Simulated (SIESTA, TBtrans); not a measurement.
# Transport through 7 layers of MgO(001) between ordered FeCo, Co at both faces (100) leads (relaxed at zero bias, lead layers held), part 5 of 5

A study of how the conductance of 7 layers of MgO(001) between ordered FeCo, Co at both faces (100) leads (relaxed at zero bias, lead layers held) changes with the level of theory. The current runs along the third cell vector; the first and last atoms are layers of the leads.

SIESTA 5.4.2 and TBtrans 5.4.2; PBE, numerical atomic orbitals (DZP), PseudoDojo norm-conserving files converted to PSML; other levels are named step by step (the session's first sound run).

So far, conductance (G₀): step 5 (T(E) at 0 V, case PBE, DZP, periodic) 8.9e-6.

### Step 7. T(E) at 0 V, case basis SZP

This step: PBE, numerical atomic orbitals (SZP), PseudoDojo norm-conserving files converted to PSML; Hamiltonian of the periodic cell between leads' self-energies (TBtrans 5.4.2).

TBT.fdf reads:

```
TS.Voltage 0 eV
TBT.HS DEV.TSHS
%block TBT.k
  18 0 0 0.0
  0 18 0 0.0
  0 0 1 0.0
%endblock TBT.k
%block TBT.Contour.line
  from -1.02 eV to 1.02 eV
  delta 0.04 eV
  method mid-rule
%endblock TBT.Contour.line
TBT.T.Bulk true
TBT.DOS.Gf true
TBT.T.Eig 0
TBT.Elecs.Eta 0.0001 eV
%include DEV.fdf
```

The run is started by

```sh
OMP_NUM_THREADS=1 mpirun -n 4 tbtrans TBT.fdf > szp.tbt0.out
```

The program printed:

```text
[set-up: chosen lines alone; mixer, timer, moment and ruler lines and repeats of a warning are left out throughout]
                           *  WELCOME TO TBtrans  *
reinit: Reading from file TBT.fdf
reinit: System Label: DEV
tbt: Number of transport k-points = 164
tbt: Electronic temperature (reference)             =  300.0000 K
tbt: No applied bias
tbt:           >> Electrodes <<
tbt: >> Left
tbt:   Chemical shift                               =    0.000000 eV
tbt:   Electronic temperature                       =  300.000000 K
[...]
Left principal cell is perfect!
 Right principal cell is perfect!
Region (19): [A]-device
  [ 7 -- 25 ]
  [ 1 -- 6 ]
  [ 26 -- 31 ]
  [ 22 -- 25 ]
Region (4): [TRI] device region
tbt: [memory] sum of electrode and sparse: 7.778 MB
tbt: Estimated file size of DEV.TBT_UP.nc: 10.954 MB
[...]
Currents (ensure entire Fermi function window):
Left -> Right, V [V] / I [A]:  0.00000     V /  0.00000     A
Left -> Right, V [V] / P [W]:  0.00000     V /  0.00000     W
[...]
tbt: Estimated file size of DEV.TBT_DN.nc: 10.954 MB
[...]
Currents (ensure entire Fermi function window):
Left -> Right, V [V] / I [A]:  0.00000     V /  0.00000     A
Left -> Right, V [V] / P [W]:  0.00000     V /  0.00000     W
```

It took 3 min on 4 MPI ranks of Arm Neoverse V2, shared host; peak memory 0.28 GiB.

Numbers from this step:

* transmission of spin up: 4.96e-5
* transmission of spin down: 3.95e-8
* open channels, spin up: 1.219
* open channels, spin down: 0.6681
* conductance: 2.48e-5 G₀
* conductance per area: 2.35e10 S/m²
* thermopower: -7.545 μV/K

Each spin. Transmission against energy, zero at the Fermi level:

| energy (eV) | up | down |
| --- | --- | --- |
| -1.000 | 4.6e-6 | 2.8e-5 |
| -0.920 | 2.4e-5 | 9.5e-6 |
| -0.880 | 2.1e-5 | 3.8e-6 |
| -0.800 | 1.9e-5 | 6.4e-6 |
| -0.720 | 2.9e-5 | 3.6e-7 |
| -0.640 | 1.8e-5 | 2.0e-7 |
| -0.600 | 1.9e-5 | 6.0e-9 |
| -0.520 | 2.2e-5 | 3.5e-8 |
| -0.440 | 2.6e-5 | 6.4e-7 |
| -0.360 | 3.0e-5 | 7.4e-9 |
| -0.320 | 3.2e-5 | 9.0e-9 |
| -0.240 | 3.6e-5 | 2.3e-8 |
| -0.160 | 4.1e-5 | 2.4e-8 |
| -0.120 | 4.3e-5 | 2.4e-8 |
| -0.040 | 4.8e-5 | 2.8e-8 |
| 0.000 | 5.0e-5 | 4.0e-8 |
| 0.040 | 5.2e-5 | 4.3e-8 |
| 0.120 | 5.5e-5 | 5.5e-8 |
| 0.160 | 5.7e-5 | 7.4e-8 |
| 0.240 | 6.1e-5 | 1.1e-7 |
| 0.320 | 6.4e-5 | 1.6e-7 |
| 0.360 | 6.6e-5 | 1.9e-7 |
| 0.440 | 6.9e-5 | 1.7e-7 |
| 0.520 | 7.3e-5 | 2.9e-7 |
| 0.600 | 7.7e-5 | 7.9e-7 |
| 0.640 | 8.0e-5 | 6.8e-7 |
| 0.720 | 8.5e-5 | 2.9e-7 |
| 0.800 | 9.1e-5 | 4.9e-7 |
| 0.880 | 9.8e-5 | 2.6e-6 |
| 0.920 | 1.0e-4 | 6.6e-7 |
| 1.000 | 1.1e-4 | 9.0e-7 |

The conductance is 2.5e-5 G0, 2.8 times that of the case PBE, DZP, periodic. The thermopower is negative, since T(E) rises through the Fermi level. By hand: Mott's formula S = −(π²k²T/3e) d ln T/dE has the factor 7.33 µV/K × eV at 300 K; T(−0.05 eV) = 4.70e-5 and T(+0.05 eV) = 5.22e-5 give a slope of 1.03 per eV and S ≈ -7.55 µV/K, against -7.54 from the full integral. Per area that is a resistance of 42.5 Ω µm².

### Step 8. The ladder of levels

This step: transmission of one junction over levels of basis, functional and code, with cost (SIESTA post-processed).

The levels are set side by side. They share one geometry, unless a row names other leads, so they differ by the settings that each row names.

Times from shared hosts. Ladder, by row:

| level | program | T at E_F, sum over listed spins | conductance (G0) | r.m.s. of T(E) from the first row | core-minutes, all zero-bias steps |
| --- | --- | --- | --- | --- | --- |
| PBE, DZP, periodic | TBtrans | 1.80e-5 | 8.89e-6 | 0 | 90.19 |
| basis SZP | TBtrans | 4.97e-5 | 2.48e-5 | 3.90e-5 | 36.86 |

1e-10 stands for smaller values and for energies where a level's lead has no channel. Table of transmission by energy, zero at the Fermi level:

| energy (eV) | PBE, DZP, periodic | basis SZP |
| --- | --- | --- |
| -1.000 | 1.5e-6 | 3.3e-5 |
| -0.920 | 1.8e-6 | 3.3e-5 |
| -0.800 | 6.1e-6 | 2.6e-5 |
| -0.720 | 6.9e-6 | 2.9e-5 |
| -0.600 | 7.6e-6 | 1.9e-5 |
| -0.520 | 9.8e-6 | 2.2e-5 |
| -0.440 | 9.5e-6 | 2.6e-5 |
| -0.320 | 1.1e-5 | 3.2e-5 |
| -0.240 | 1.3e-5 | 3.6e-5 |
| -0.160 | 1.4e-5 | 4.1e-5 |
| -0.040 | 1.7e-5 | 4.8e-5 |
| 0.000 | 1.8e-5 | 5.0e-5 |
| 0.040 | 1.8e-5 | 5.2e-5 |
| 0.160 | 2.1e-5 | 5.7e-5 |
| 0.240 | 2.2e-5 | 6.1e-5 |
| 0.320 | 2.4e-5 | 6.4e-5 |
| 0.440 | 2.6e-5 | 7.0e-5 |
| 0.520 | 2.8e-5 | 7.4e-5 |
| 0.600 | 2.9e-5 | 7.8e-5 |
| 0.720 | 3.2e-5 | 8.5e-5 |
| 0.800 | 3.5e-5 | 9.2e-5 |
| 0.920 | 3.8e-5 | 1.0e-4 |
| 1.000 | 4.1e-5 | 1.1e-4 |

### Step 9. Outcome

| Item | Value |
| --- | --- |
| conductance, PBE, DZP, periodic | 8.9e-6 G₀ |
| conductance, basis SZP | 2.5e-5 G₀ |
| largest force component left on a free atom in the relaxation shown, at its settings | 0.0781 eV/Å |

In words: The conductance is 8.9e-6 G0 by PBE, DZP, periodic and spans 8.9e-6 (PBE, DZP, periodic) to 2.5e-5 G0 (basis SZP) over the 2 levels of the ladder counted here; side tests aren't counted. So the choice decides the result. In the case PBE, DZP, periodic the junction passes 9.3e-4 % of what the lead's channels allow, which is tunnelling. Its spin polarisation (up − down)/(up + down) at the Fermi level is 95 %, and it runs from 95 to 100 % within 0.08 eV. Among rungs that give a conductance the cost spans 37 to 90 core-minutes on shared hosts, where costs within about 30 % count as alike and the number of cycles enters too; no other level comes within 10 % of the conductance by PBE, DZP, periodic. The transverse mesh and the energy step were not refined, so the conductance is not shown to be converged. The barrier is strained to the lead's lattice, with one termination and registry; semilocal functionals give it too small a gap. Of the session's 8 records, 1 is not shown: repeated electrode runs and relaxations, cycles of the same form as earlier ones, some side tests of settings, or summaries that rest on unsound runs.

[Logs are printed without paths, hosts, clocks, repeated set-up lines and the standing remarks that a program may print on its own settings, such as how far it seeks lower states.]

[Hosts, paths, dates, database ids (printed as entryN), source tags and the programs' standing remarks are cut or masked in the printed files.]

[The hand estimate by Mott's formula is printed only where it lies within 25 % of the full integral.]
